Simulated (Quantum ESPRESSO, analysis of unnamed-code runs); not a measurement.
# V_Si-V_C (Si site 1) basal in SiC (P6_3mc): configuration coordinates (+1/0) (Quantum ESPRESSO), part 2 of 2

How strongly does a change of charge (+1/0) at V_Si-V_C (Si site 1) basal couple to the lattice of SiC (P6_3mc)? Model: a cell of 96 host atoms with 1 Si and 1 C taken out.

Quantum ESPRESSO 7.5; Quantum ESPRESSO plane-wave DFT, LDA, GBRV 1.5 LDA potentials; two charge states of a defect supercell and the line between their minima.

So far: Starting point; Relaxation at charge +1.

## Step 3: Relaxation at charge 0

Level of this step: Quantum ESPRESSO plane-wave DFT, LDA, GBRV 1.5 LDA potentials; relaxation of all atoms of a defect supercell at fixed charge in a uniform background (Quantum ESPRESSO).

The state with one electron more starts from the ideal cell with other random displacements.

The input, pw.in:

```
&CONTROL
  calculation = 'relax'
  prefix = 'pwscf'
  outdir = './tmp'
  pseudo_dir = './pseudo'
  tprnfor = .true.
  disk_io = 'low'
  nstep = 90
  forc_conv_thr = 0.00047
  etot_conv_thr = 0.0001
/
&SYSTEM
  ibrav = 0
  nat = 94
  ntyp = 2
  ecutwfc = 45
  ecutrho = 360
  nbnd = 197
  occupations = 'smearing'
  smearing = 'fd'
  degauss = 0.00073499
  nspin = 2
  starting_magnetization(1) = 0.125
  starting_magnetization(2) = 0.125
  tot_magnetization = 2
  nosym = .true.
/
&ELECTRONS
  conv_thr = 9d-08
  electron_maxstep = 100
  mixing_beta = 0.3
/
&IONS
  ion_dynamics = 'bfgs'
/
ATOMIC_SPECIES
Si    28.0850 si_lda_v1.uspp.F.UPF
C     12.0110 c_lda_v1.2.uspp.F.UPF
CELL_PARAMETERS angstrom
   9.1737400652    5.2964611638    0.0000000000
  -9.1737400652    5.2964611638    0.0000000000
   0.0000000000    0.0000000000   10.0106189376
ATOMIC_POSITIONS angstrom
Si    -0.0040402057   -0.0026738815    5.0216571338
Si    -1.5239402719    2.6481472565    5.0267702705
[... 42 atom lines left out ...]
C     -1.5333922858    4.3968207891    4.4221622244
[... 21 atom lines left out ...]
C      1.5326156628    4.4132519027    4.3865077072
[... 5 atom lines left out ...]
Si    -1.5133511706    7.9285228866    4.9995544831
Si     1.5063624913    7.9300328780    5.0246233080
[... 1 atom line left out ...]
Si    -0.0284071226    7.0560433766    2.5011791271
[... 10 atom lines left out ...]
C      0.0013726117    5.2987259141    6.8778848812
[... 6 atom lines left out ...]
C     -0.0038918853    8.8369911392    9.3958571089
K_POINTS gamma
```

Started as:

```
$ OMP_NUM_THREADS=1 mpirun -n 4 pw.x -in pw.in > pw.out
```

What it wrote:

```text
[shortened: banners, details of potentials and solvers, and blank lines are left out]
[banner, memory and clock lines left out]
     gamma-point specific algorithms are used
     one sub-group per band group will be used
     bravais-lattice index     =            0
     lattice parameter (alat)  =      20.0177  a.u.
     unit-cell volume          =    6564.7735 (a.u.)^3
     number of atoms/cell      =           94
     number of atomic types    =            2
     number of electrons       =       376.00 (up: 189.00, down: 187.00)
     number of Kohn-Sham states=          197
     kinetic-energy cutoff     =      45.0000  Ry
     charge density cutoff     =     360.0000  Ry
     scf convergence threshold =      9.0E-08
     mixing beta               =       0.3000
     number of iterations used =            8  plain     mixing
     energy convergence thresh.=      1.0E-04
     force convergence thresh. =      4.7E-04
     Exchange-correlation= SLA  PZ   NOGX NOGC
                           (   1   1   0   0   0   0   0)
     nstep                     =           90
     crystal axes: (cart. coord. in units of alat)
               a(1) = (   0.866025   0.500000   0.000000 )
               a(2) = (  -0.866025   0.500000   0.000000 )
               a(3) = (   0.000000   0.000000   0.945029 )
     PseudoPot. # 1 for Si read from file:
     si_lda_v1.uspp.F.UPF
     Pseudo is Ultrasoft + core correction, Zval =  4.0
[...]
PseudoPot. # 2 for C  read from file:
     c_lda_v1.2.uspp.F.UPF
     Pseudo is Ultrasoft + core correction, Zval =  4.0
     atomic species   valence    mass     pseudopotential
[...]
number of bfgs steps    =  12
     energy             old  =    -995.8034329096 Ry
     energy             new  =    -995.8034453171 Ry
     CASE: energy            _new < energy            _old
     new trust radius        =       0.0013159646 bohr
[...]
ATOMIC_POSITIONS (angstrom)
Si              -0.0031749316        0.0186325487        5.0107412547
[...]
Self-consistent Calculation
     iteration #  1     ecut=    45.00 Ry     beta= 0.30
     total energy              =    -995.80345242 Ry
     estimated scf accuracy    <       0.00000449 Ry
     total magnetization       =     2.00 Bohr mag/cell
[...]
iteration #  7     ecut=    45.00 Ry     beta= 0.30
[...]
k = 0.0000 0.0000 0.0000 ( 16713 PWs)   bands (ev):
    -6.2806  -5.1198  -5.0629  -4.9471  -4.9149  -4.8882  -4.8319  -4.8129
[...]
k = 0.0000 0.0000 0.0000 ( 16713 PWs)   bands (ev):
    -6.2665  -5.1102  -5.0394  -4.9419  -4.9076  -4.8819  -4.7993  -4.7979
[...]
the spin up/dw Fermi energies are    10.2964    9.7214 ev
!    total energy              =    -995.80345263 Ry
     estimated scf accuracy    <          3.0E-10 Ry
[...]
total magnetization       =     2.00 Bohr mag/cell
     absolute magnetization    =     2.12 Bohr mag/cell
     convergence has been achieved in   7 iterations
     Forces acting on atoms (cartesian axes, Ry/au):
     atom    1 type  1   force =    -0.00007415   -0.00010609    0.00000074
[...]
Total force =     0.001666     Total SCF correction =     0.000022
[...]
bfgs converged in  14 scf cycles and  13 bfgs steps
[...]
End of BFGS Geometry Optimization
     Final energy             =    -995.8034526343 Ry
[...]
ATOMIC_POSITIONS (angstrom)
Si              -0.0031749316        0.0186325487        5.0107412547
```

Relaxation path:

```
step  energy less that of the first step (eV)
   0                                   0.0000
   1                                  -0.9052
   2                                  -1.0907
   3                                  -1.1468
   4                                  -1.1902
   5                                  -1.2173
   6                                  -1.2263
   7                                  -1.2336
   8                                  -1.2357
   9                                  -1.2368
  10                                  -1.2374
  11                                  -1.2377
  12                                  -1.2379
  13                                  -1.2380
```

The atoms that moved most (Å):

```
atom      dx      dy      dz  length
 C45  -0.133  -0.065  -0.085   0.171
 C67   0.128  -0.081  -0.049   0.159
 C87  -0.004  -0.015   0.146   0.147
Si74   0.006   0.039  -0.038   0.055
 C43  -0.025   0.034  -0.029   0.051
 C90   0.050  -0.004  -0.011   0.051
 C86   0.001   0.016   0.047   0.049
Si28  -0.004   0.047  -0.014   0.049
```

Levels next to the filling edge at the end (bands from 1, the run's own zero):

```
spin  band  energy (eV)  filled by count
  up   185        8.977              yes
  up   186        9.053              yes
  up   187        9.202              yes
  up   188        9.649              yes
  up   189        9.684              yes
  up   190       11.030               no
  up   191       11.459               no
  up   192       11.534               no
  up   193       11.545               no
  up   194       11.697               no
down   183        8.607              yes
down   184        8.996              yes
down   185        9.055              yes
down   186        9.085              yes
down   187        9.251              yes
down   188       10.293               no
down   189       10.307               no
down   190       11.070               no
down   191       11.467               no
down   192       11.549               no
```

From the first step to the last the energy fell by 1.238 eV, and the largest move was 0.17 Å (C45).

## Step 4: Single points along the line

The straight line between the two minima reduces the change of structure to one coordinate; points past both ends test how harmonic the wells are.

R(λ) = R₀ + λ (R₁ − R₀), centre of mass held: λ = 0 is the minimum of charge 0, λ = 1 that of charge +1. One of the runs, charge +1 at λ = 0:

The input, pw.in:

```
&CONTROL
  calculation = 'scf'
  prefix = 'pwscf'
  outdir = './tmp'
  pseudo_dir = './pseudo'
  tprnfor = .true.
  disk_io = 'low'
/
&SYSTEM
  ibrav = 0
  nat = 94
  ntyp = 2
  ecutwfc = 45
  ecutrho = 360
  nbnd = 196
  occupations = 'smearing'
  smearing = 'fd'
  degauss = 0.00073499
  nspin = 2
  starting_magnetization(1) = 0.125
  starting_magnetization(2) = 0.125
  tot_magnetization = 1
  tot_charge = 1
  nosym = .true.
/
&ELECTRONS
  conv_thr = 9d-08
  electron_maxstep = 100
  mixing_beta = 0.3
  startingpot = 'file'
  startingwfc = 'file'
/
ATOMIC_SPECIES
Si    28.0850 si_lda_v1.uspp.F.UPF
C     12.0110 c_lda_v1.2.uspp.F.UPF
CELL_PARAMETERS angstrom
   9.1737400652    5.2964611638    0.0000000000
  -9.1737400652    5.2964611638    0.0000000000
   0.0000000000    0.0000000000   10.0106189376
ATOMIC_POSITIONS angstrom
Si    -0.0031749316    0.0186325487    5.0107412547
Si    -1.5254198028    2.6566690717    5.0144330538
[... 42 atom lines left out ...]
C     -1.6667099642    4.3319430358    4.3370905278
[... 21 atom lines left out ...]
C      1.6604521957    4.3317982413    4.3370348969
[... 5 atom lines left out ...]
Si    -1.5166831423    7.9677666972    4.9845361758
Si     1.5121120698    7.9689637384    4.9861784016
[... 1 atom line left out ...]
Si    -0.0046422523    7.0875421499    2.4837841065
[... 10 atom lines left out ...]
C     -0.0030239649    5.2839267072    7.0243092865
[... 6 atom lines left out ...]
C     -0.0039677643    8.8276535249    9.3891160631
K_POINTS gamma
```

What it wrote:

```text
[shortened: banners, details of potentials and solvers, and blank lines are left out]
[banner, memory and clock lines left out]
     gamma-point specific algorithms are used
     one sub-group per band group will be used
     bravais-lattice index     =            0
     lattice parameter (alat)  =      20.0177  a.u.
     unit-cell volume          =    6564.7735 (a.u.)^3
     number of atoms/cell      =           94
     number of atomic types    =            2
     number of electrons       =       375.00 (up: 188.00, down: 187.00)
     number of Kohn-Sham states=          196
     kinetic-energy cutoff     =      45.0000  Ry
     charge density cutoff     =     360.0000  Ry
     scf convergence threshold =      9.0E-08
     mixing beta               =       0.3000
     number of iterations used =            8  plain     mixing
     Exchange-correlation= SLA  PZ   NOGX NOGC
                           (   1   1   0   0   0   0   0)
     crystal axes: (cart. coord. in units of alat)
[...]
total energy              =    -995.97847051 Ry
     estimated scf accuracy    <       1.52891722 Ry
     total magnetization       =     1.00 Bohr mag/cell
[...]
iteration # 16     ecut=    45.00 Ry     beta= 0.30
[...]
k = 0.0000 0.0000 0.0000 ( 16713 PWs)   bands (ev):
    -6.2512  -5.0917  -5.0579  -4.8843  -4.8596  -4.8552  -4.8397  -4.8097
[...]
k = 0.0000 0.0000 0.0000 ( 16713 PWs)   bands (ev):
    -6.2430  -5.0907  -5.0473  -4.8807  -4.8536  -4.8365  -4.8182  -4.8008
[...]
the spin up/dw Fermi energies are     9.4608    9.4381 ev
!    total energy              =    -996.50815878 Ry
     estimated scf accuracy    <       0.00000003 Ry
[...]
total magnetization       =     1.00 Bohr mag/cell
     absolute magnetization    =     1.61 Bohr mag/cell
     convergence has been achieved in  16 iterations
     Forces acting on atoms (cartesian axes, Ry/au):
     atom    1 type  1   force =    -0.00007379   -0.00134196    0.00157290
[...]
Total force =     0.089285     Total SCF correction =     0.000296
```

Energies over each state's relaxed minimum (eV):

```
   λ  Q (amu½ Å)  charge +1  charge 0
-0.5      -0.241     0.1862    0.0223
   0       0.000     0.0834    0.0000
0.33       0.159     0.0377    0.0096
0.67       0.323     0.0093    0.0396
   1       0.483     0.0000    0.0881
 1.5       0.724     0.0205    0.1976
```

## Step 5: Configuration-coordinate diagram

Each curve is fitted by a parabola E = ½ Ω² Q² through its minimum; S = relaxation energy / ħΩ.

ΔQ = 0.483 amu½ Å, ΔR = 0.104 Å, modal mass 21.7 amu.

```
    state  ħΩ (meV)  relaxation energy (eV)     S  largest miss (meV)
charge +1      54.5                   0.083  1.53                 0.5
 charge 0      56.2                   0.088  1.57                 0.3
```

## Step 6: What came out

```json
{
 "ΔQ": "0.48 amu½ Å",
 "relaxation energy of charge plus 1": "0.08 eV",
 "relaxation energy of charge 0": "0.09 eV",
 "Huang–Rhys factor of charge 0": "1.6"
}
```

**Reading.** The change of charge moves the atoms by ΔQ = 0.48 amu½ Å, and the cell's lattice takes up 0.08 eV (charge +1) and 0.09 eV (charge 0). From the minimum of charge 0 to that of charge +1 the largest moves are about 0.04 Å, by 1 Si and 1 C atoms, 2.5 to 3.9 Å from the defect's centre. These are differences at fixed charge from uncorrected cell energies; ions beyond the cell can't answer, so in an ionic host they are too small. No level is placed here, since that needs the host's edges and a correction. Limits: one start from small random displacements, which can miss a deeper distorted minimum; one cell of 94 atoms at the zone centre, images 10.0 Å apart; that one point can miss the host's band edges, so a level near an edge may be bound by the sampling alone; LDA makes the gap too small and tends to spread out bound carriers.

[Logs are printed without paths, hosts, clocks, repeated set-up lines and the standing remarks that a program may print on its own settings, such as how far it seeks lower states.]

[Hosts, paths, dates, database ids (printed as entryN), source tags and the programs' standing remarks are cut or masked in the printed files.]
